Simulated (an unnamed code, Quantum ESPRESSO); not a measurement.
# The work function of Ca(110), 7 layers, level by level, part 2 of 6

Aim: the work function of each face of Ca(110), 7 layers, and how it moves with functional, pseudopotentials and boundary condition.

Quantum ESPRESSO 7.5; plane-wave DFT, PBE, GBRV ultrasoft pseudopotentials; cross-check by the unnamed code with PAW datasets.

So far. Step 2 (Relaxation with pw.x): The relaxation lowers the energy by 3 meV an atom. On the free atoms the largest force ends at 0.013 eV/Å.

## 3. SCF with pw.x

The work function is the vacuum level less the Fermi level, so the run needs a vacuum wide enough for a flat potential.

scf.in reads:

```
&control
  prefix = 'scf'
  outdir = './out'
  pseudo_dir = './pseudo'
  calculation = 'scf'
  tprnfor = .true.
/
&system
  ibrav = 0
  nat = 7
  ntyp = 1
  ecutwfc = 40
  ecutrho = 200
  occupations = 'smearing'
  smearing = 'mv'
  degauss = 0.02
/
&electrons
  conv_thr = 1e-07
  mixing_beta = 0.4
  electron_maxstep = 120
  mixing_mode = 'local-TF'
/
ATOMIC_SPECIES
  Ca  40.0780  ca_pbe_v1.uspp.F.UPF
CELL_PARAMETERS angstrom
  5.58000000000000 0.00000000000000 0.00000000000000
  0.00000000000000 3.94565583902094 0.00000000000000
  0.00000000000000 0.00000000000000 27.83696751706280
ATOMIC_POSITIONS crystal
  Ca  0.000000000000 0.000000000000 0.293551978700
  Ca  0.500000000000 0.500000000000 0.361027083200
  Ca  0.000000000000 0.000000000000 0.429129208500
  Ca  0.500000000000 0.500000000000 0.500000000000
  Ca  0.000000000000 0.000000000000 0.570870791400
  Ca  0.500000000000 0.500000000000 0.638972916800
  Ca  0.000000000000 0.000000000000 0.706448021300
K_POINTS automatic
  4 8 1 0 0 0
```

On the command line:

```
OMP_NUM_THREADS=1 mpirun -n 4 pw.x -nk 2 -in scf.in > scf.out
```

The log of the run:

```text
[banner, memory and clock lines left out]
Program PWSCF v.7.5 starts
[citation notice left out]

[...]
Message from routine setup:
[...]
bravais-lattice index     =            0
     lattice parameter (alat)  =      10.5447  a.u.
     unit-cell volume          =    4135.9180 (a.u.)^3
     number of atoms/cell      =            7
     number of atomic types    =            1
     number of electrons       =        70.00
     number of Kohn-Sham states=           42
     kinetic-energy cutoff     =      40.0000  Ry
     charge density cutoff     =     200.0000  Ry
     scf convergence threshold =      1.0E-07
     mixing beta               =       0.4000
     number of iterations used =            8  local-TF  mixing
     Exchange-correlation= SLA  PW   PBE  PBE
                           (   1   4   3   4   0   0   0)

[...]
PseudoPot. # 1 for Ca read from file:
     ./pseudo/ca_pbe_v1.uspp.F.UPF
     Pseudo is Ultrasoft + core correction, Zval = 10.0
     Generated by new atomic code, or converted to UPF format
     Using radial grid of  845 points,  6 beta functions with:
                l(1) =   0
                l(2) =   0
                l(3) =   1
                l(4) =   1
                l(5) =   2
                l(6) =   2
     Q(r) pseudized with  8 coefficients,  rinner =    1.500   1.500   1.500
                                                       1.500   1.500

     atomic species   valence    mass     pseudopotential
     Ca               10.00    40.07800     Ca( 1.00)

      8 Sym. Ops., with inversion, found

[...]
number of k points=    15  Marzari-Vanderbilt smearing, width (Ry)=  0.0200
[...]
Dense  grid:   197523 G-vectors     FFT dimensions: (  48,  36, 240)

     Smooth grid:   141019 G-vectors     FFT dimensions: (  45,  32, 216)

     Initial potential from superposition of free atoms

     starting charge      69.9618, renormalised to      70.0000

     negative rho (up, down):  3.048E-05 0.000E+00
     Starting wfcs are   70 randomized atomic wfcs

     Self-consistent Calculation

     iteration #  1     ecut=    40.00 Ry     beta= 0.40
     Davidson diagonalization with overlap
     ethr =  1.00E-02,  avg # of iterations =  3.2

     negative rho (up, down):  3.025E-08 0.000E+00

     total energy              =    -524.35838049 Ry
     estimated scf accuracy    <       0.97123748 Ry

     iteration #  2     ecut=    40.00 Ry     beta= 0.40
[...]
total energy              =    -524.31547575 Ry
     estimated scf accuracy    <       0.68092978 Ry

     iteration #  3     ecut=    40.00 Ry     beta= 0.40
[...]
total energy              =    -524.36856900 Ry
     estimated scf accuracy    <       0.04692432 Ry

     iteration #  4     ecut=    40.00 Ry     beta= 0.40
[...]
total energy              =    -524.37228072 Ry
     estimated scf accuracy    <       0.02566784 Ry

     iteration #  5     ecut=    40.00 Ry     beta= 0.40
[...]
total energy              =    -524.36761205 Ry
     estimated scf accuracy    <       0.05549686 Ry

     iteration #  6     ecut=    40.00 Ry     beta= 0.40
[...]
total energy              =    -524.36999756 Ry
     estimated scf accuracy    <       0.00779990 Ry

[...]
iteration # 14     ecut=    40.00 Ry     beta= 0.40
[...]
negative rho (up, down):  1.676E-05 0.000E+00

[...]
total energy              =    -524.36888138 Ry
     estimated scf accuracy    <       0.00000102 Ry

     iteration # 15     ecut=    40.00 Ry     beta= 0.40
[...]
negative rho (up, down):  1.045E-05 0.000E+00

[...]
total energy              =    -524.36888153 Ry
     estimated scf accuracy    <       0.00000024 Ry

     iteration # 16     ecut=    40.00 Ry     beta= 0.40
[...]
negative rho (up, down):  2.550E-05 0.000E+00

[...]
total energy              =    -524.36888164 Ry
     estimated scf accuracy    <       0.00000012 Ry

     iteration # 17     ecut=    40.00 Ry     beta= 0.40
[...]
negative rho (up, down):  2.162E-05 0.000E+00

[...]
End of self-consistent calculation

          k = 0.0000 0.0000 0.0000 ( 17711 PWs)   bands (ev):

   -41.7114 -41.7114 -41.0191 -41.0185 -41.0088 -40.9656 -40.9643 -22.7154
   -22.7154 -22.6780 -22.6780 -22.6140 -22.6140 -22.0443 -22.0303 -22.0291
   -22.0091 -21.9898 -21.9883 -21.9683 -21.9611 -21.9539 -21.9472 -21.9298
   -21.9292 -21.9150 -21.9086 -21.9060  -2.7821  -2.3223  -1.5356  -0.5876
     0.3613   0.7364   1.0532   1.1684   1.5122   1.7297   1.7714   1.8395
     1.9075   2.0878

          k = 0.0000 0.1768 0.0000 ( 17727 PWs)   bands (ev):

   -41.7108 -41.7108 -41.0184 -41.0179 -41.0081 -40.9652 -40.9638 -22.7146
   -22.7146 -22.6769 -22.6769 -22.6233 -22.6233 -22.0443 -22.0284 -22.0257
   -22.0063 -21.9890 -21.9871 -21.9753 -21.9693 -21.9635 -21.9492 -21.9303
   -21.9297 -21.9177 -21.9166 -21.9163  -2.6099  -2.1541  -1.3761  -0.4411
     0.4861   0.8622   1.1158   1.2945   1.5498   1.7324   1.7667   1.7963
     1.8631   2.1205

[...]
the Fermi energy is     1.0705 ev

!    total energy              =    -524.36888167 Ry
     estimated scf accuracy    <          3.0E-09 Ry
     smearing contrib. (-TS)   =      -0.00325954 Ry
     internal energy E=F+TS    =    -524.36562213 Ry

     The total energy is F=E-TS. E is the sum of the following terms:
     one-electron contribution =   -2125.61608184 Ry
     hartree contribution      =    1054.49013222 Ry
     xc contribution           =     -82.28237404 Ry
     ewald contribution        =     629.04270153 Ry

     convergence has been achieved in  17 iterations

     negative rho (up, down):  2.162E-05 0.000E+00

     Forces acting on atoms (cartesian axes, Ry/au):

     atom    1 type  1   force =     0.00000000    0.00000000   -0.00046213
     atom    2 type  1   force =     0.00000000    0.00000000    0.00020244
     atom    3 type  1   force =     0.00000000    0.00000000    0.00187938
     atom    4 type  1   force =     0.00000000    0.00000000    0.00000000
     atom    5 type  1   force =     0.00000000    0.00000000   -0.00187938
     atom    6 type  1   force =     0.00000000    0.00000000   -0.00020244
     atom    7 type  1   force =     0.00000000    0.00000000    0.00046213

     Total force =     0.002752     Total SCF correction =     0.000074

[...]
```

Read from the output:

| Property | Result |
| --- | --- |
| Fermi energy | 1.071 eV |

The run needed 17 iterations to bring the estimated error under 1e-07 Ry; the largest force on any atom, held or free, is 0.05 eV/Å.

## 4. Electrostatic potential

The vacuum level is read from the electrostatic potential (plot_num = 11), averaged over planes.

pot.in reads:

```
&inputpp
  prefix = 'scf'
  outdir = './out'
  filplot = 'pot.dat'
  plot_num = 11
/
```

On the command line:

```
OMP_NUM_THREADS=1 mpirun -n 4 pp.x -in pot.in > pot.out
```

The log of the run:

```text
[banner, memory and clock lines left out]
Program POST-PROC v.7.5 starts

          URL

     ./out/scf.save/

     IMPORTANT: XC functional enforced from input :
     Exchange-correlation= PBE
                           (   1   4   3   4   0   0   0)
     Any further DFT definition will be discarded
     Please, verify this is what you really want

     negative rho (up, down):  2.162E-05 0.000E+00

     Calling punch_plot, plot_num =  11
     Writing data to file  pot.dat
     Message from routine chdens:
     namelist plot not found or invalid, exiting
```

This step gave:

* work function of the upper face: 2.785 eV
* slope of the potential above: 0.001801 eV/Å
* upper vacuum line continued to the top atoms, over the Fermi level: 2.776 eV
* work function of the lower face: 2.786 eV
* slope of the potential below: -0.001359 eV/Å
* lower vacuum line continued to the bottom atoms, over the Fermi level: 2.778 eV

The potential energy, planar mean oscillates, so the rows of the table below give means over windows of 1.86 Å about each position, cut where the curve ends. Its maxima inside the range that stand out by 2 % of the span (Å: eV): 9.2: -1.35, 11.0: -1.12, 12.9: -0.875, 15.0: -0.875, 16.8: -1.12, 18.7: -1.35. Its minima: 8.2: -6.25, 10.1: -5.97, 11.9: -6.02, 13.9: -5.98, 15.9: -6.02, 17.7: -5.97, 19.6: -6.25.

Electrostatic potential energy of an electron; zero at the Fermi level. The potential energy, planar mean by z; means over each step:

| z (Å) | potential energy, planar mean (eV) |
| --- | --- |
| 0.93 | 2.79 |
| 2.79 | 2.79 |
| 4.65 | 2.74 |
| 6.51 | 1.69 |
| 8.37 | -3.59 |
| 10.23 | -3.48 |
| 12.09 | -3.40 |
| 13.95 | -3.37 |
| 15.81 | -3.42 |
| 17.67 | -3.49 |
| 19.53 | -3.56 |
| 21.39 | 1.80 |
| 23.25 | 2.75 |
| 25.11 | 2.79 |
| 26.97 | 2.79 |

Electrostatic potential energy in the ca plane at fractional y = 0.000, with atoms of Ca within 0.2 Å of it. With pseudopotentials it is smooth inside the atoms' cores, unlike the true potential.

Ten even steps from '0' (-60 eV) to '9' (3 eV), each cell a mean:
```
16899985000489999850005899986100278999999999
57999987534789999874347899998533689999999999
88999998878899999988788999999877889999999999
99999999999999999999999999999999999999999999
99999999999999999999999999999999999999999999
99999999999999999999999999999999999999999999
99999999999999999999999999999999999999999999
99999999999999999999999999999999999999999999
99999999999999999999999999999999999999999999
99999999999999999999999999999999999999999999
99999999999999999999999999999999999999999999
89999999888999999998889999999888899999999999
68999998656789999986568999998755789999999999
26899986201589999861016899987301478999999999
05899985000379999840004899986000178999999999
```
Columns run along c (16.0 Å, from fractional 0.31 to 0.89 of the cell; values clipped at the 3rd and 97th percentile), rows up along a (5.6 Å). Atoms in or near the plane, at fractional coordinates: Ca at (0.43, 0.00), Ca at (0.57, 0.00), Ca at (0.71, 0.00).

The vacuum is flat to 1.8 meV/Å, so its level is well defined. Inside the slab the curve depends on the local part of the pseudopotentials; only the vacuum level has a meaning of its own.

## 5. Macroscopic average

average.x takes the planar mean and smooths it over a window of one repeat.

avg.in reads:

```
1
pot.dat
1.0
564
3
3.7281044589
```

On the command line:

```
OMP_NUM_THREADS=1 average.x < avg.in > avg.out
```

The log of the run:

```text
[banner, memory and clock lines left out]
Program AVERAGE v.7.5 starts

          URL

     Reading header from file  pot.dat
     Reading data from file  pot.dat
     Output written to file avg.dat

[...]
```

This step gave:

| Property | Result |
| --- | --- |
| average.x's running mean inside the slab, on the run's own zero | -2.230 eV |
| mean potential by an exact Fourier window inside the slab, on the run's own zero | -2.231 eV |

The potential energy (planar mean) oscillates, so the rows of the table below give means over windows of 1.92 Å about each position, cut where the curve ends. Its maxima inside the range that stand out by 2 % of the span (Å: eV): 9.1: -1.34, 11.0: -1.12, 12.9: -0.850, 14.9: -0.850, 16.8: -1.12, 18.8: -1.36. Its minima: 8.1: -6.25, 10.0: -5.99, 11.9: -5.98, 13.9: -5.98, 15.9: -6.02, 17.8: -6.00, 19.6: -6.28.

Electrostatic potential energy of an electron; zero at the Fermi level; window 1.9728 Å. Table of potential energy by z; means over each step:

| z (Å) | planar mean (eV) | running mean (eV) |
| --- | --- | --- |
| 0.96 | 2.79 | 2.79 |
| 2.88 | 2.78 | 2.78 |
| 4.80 | 2.73 | 2.70 |
| 6.72 | 1.16 | 0.651 |
| 8.64 | -3.64 | -3.46 |
| 10.56 | -3.43 | -3.45 |
| 12.48 | -3.24 | -3.26 |
| 14.40 | -3.24 | -3.23 |
| 16.32 | -3.41 | -3.39 |
| 18.24 | -3.54 | -3.55 |
| 20.16 | -2.52 | -1.97 |
| 22.08 | 2.47 | 2.31 |
| 24.00 | 2.78 | 2.77 |
| 25.92 | 2.79 | 2.79 |

Where the running mean is not flat inside, average.x's window, rounded to the grid, doesn't match the spacings there.

## 6. Density by pp.x

plot_num = 0 writes the valence density.

rho.in reads:

```
&inputpp
  prefix = 'scf'
  outdir = './out'
  filplot = 'rho.dat'
  plot_num = 0
/
```

On the command line:

```
OMP_NUM_THREADS=1 mpirun -n 4 pp.x -in rho.in > rho.out
```

The log of the run:

```text
[banner, memory and clock lines left out]
Program POST-PROC v.7.5 starts

          URL

     ./out/scf.save/

     IMPORTANT: XC functional enforced from input :
     Exchange-correlation= PBE
                           (   1   4   3   4   0   0   0)
     Any further DFT definition will be discarded
     Please, verify this is what you really want

     negative rho (up, down):  2.162E-05 0.000E+00

     Calling punch_plot, plot_num =   0
     Writing data to file  rho.dat
     Message from routine chdens:
     namelist plot not found or invalid, exiting
```

Numbers from this step:

| Property | Result |
| --- | --- |
| electrons by integration | 70.00 e |

The valence density, planar mean oscillates, so the rows of the table below give means over windows of 1.86 Å about each position, cut where the curve ends. Its maxima inside the range that stand out by 2 % of the span (Å: e/Å³): 8.2: 0.367, 10.1: 0.378, 11.9: 0.375, 13.9: 0.374, 15.9: 0.375, 17.7: 0.378, 19.6: 0.367. Its minima: 9.0: 0.0944, 11.0: 0.0898, 13.0: 0.0821, 14.8: 0.0821, 16.8: 0.0898, 18.8: 0.0944.

Mean over planes. Table of valence density, planar mean by z; means over each step:

z (Å), valence density, planar mean (e/Å³) and a bar:
```
     2.79      0.000 
     4.65      0.001 
     6.51      0.019 ##
     8.37      0.234 #############################
    10.23      0.243 ##############################
    12.09      0.239 #############################
    13.95      0.239 #############################
    15.81      0.240 ##############################
    17.67      0.244 ##############################
    19.53      0.233 #############################
    21.39      0.016 ##
    23.25      0.001 
    25.11      0.000
```

Valence density in the ca plane at fractional y = 0.000, with atoms of Ca within 0.2 Å of it. It is the smooth field of the valence electrons, not physical close to the nuclei.

Ten steps, logarithmic in the rise over the least value, from '0' (0.0 e/Å³) to '9' (4.4 e/Å³), each cell a mean:
```
96311136999742111379997321125999851000000000
74211124787521111257875211124688631000000000
32111112344311111124442111112344310000000000
11111111122111111111221111111121100000000000
11111111111111111111111111111111100000000000
11111111111111111111111111111111000000000000
11111111111111111111111111111111000000000000
11111111111111111111111111111111000000000000
11111111111111111111111111111111000000000000
11111111111111111111111111111111000000000000
11111111111111111111111111111111100000000000
22111112232211111122322111112232210000000000
53211123676421111246764211123576421000000000
85211136899731111369996311125899741000000000
97311137999842111389898321136999952000000000
```
Columns run along c (16.0 Å, from fractional 0.31 to 0.89 of the cell), rows up along a (5.6 Å). Atoms in or near the plane, at fractional coordinates: Ca at (0.43, 0.00), Ca at (0.57, 0.00), Ca at (0.71, 0.00).

The density integrates to 70.000 electrons, as the 70 of the input ask.

(Part 2 of 6 ends here.)

[Logs are printed without paths, hosts, clocks, repeated set-up lines and the standing remarks that a program may print on its own settings, such as how far it seeks lower states.]

[Hosts, paths, dates, database ids (printed as entryN), source tags and the programs' standing remarks are cut or masked in the printed files.]

[Maps of the electrostatic potential energy from the unnamed code leave out the sawtooth potential of an applied field or a dipole correction, so their vacuum need not be flat; planar profiles and work functions include it.]
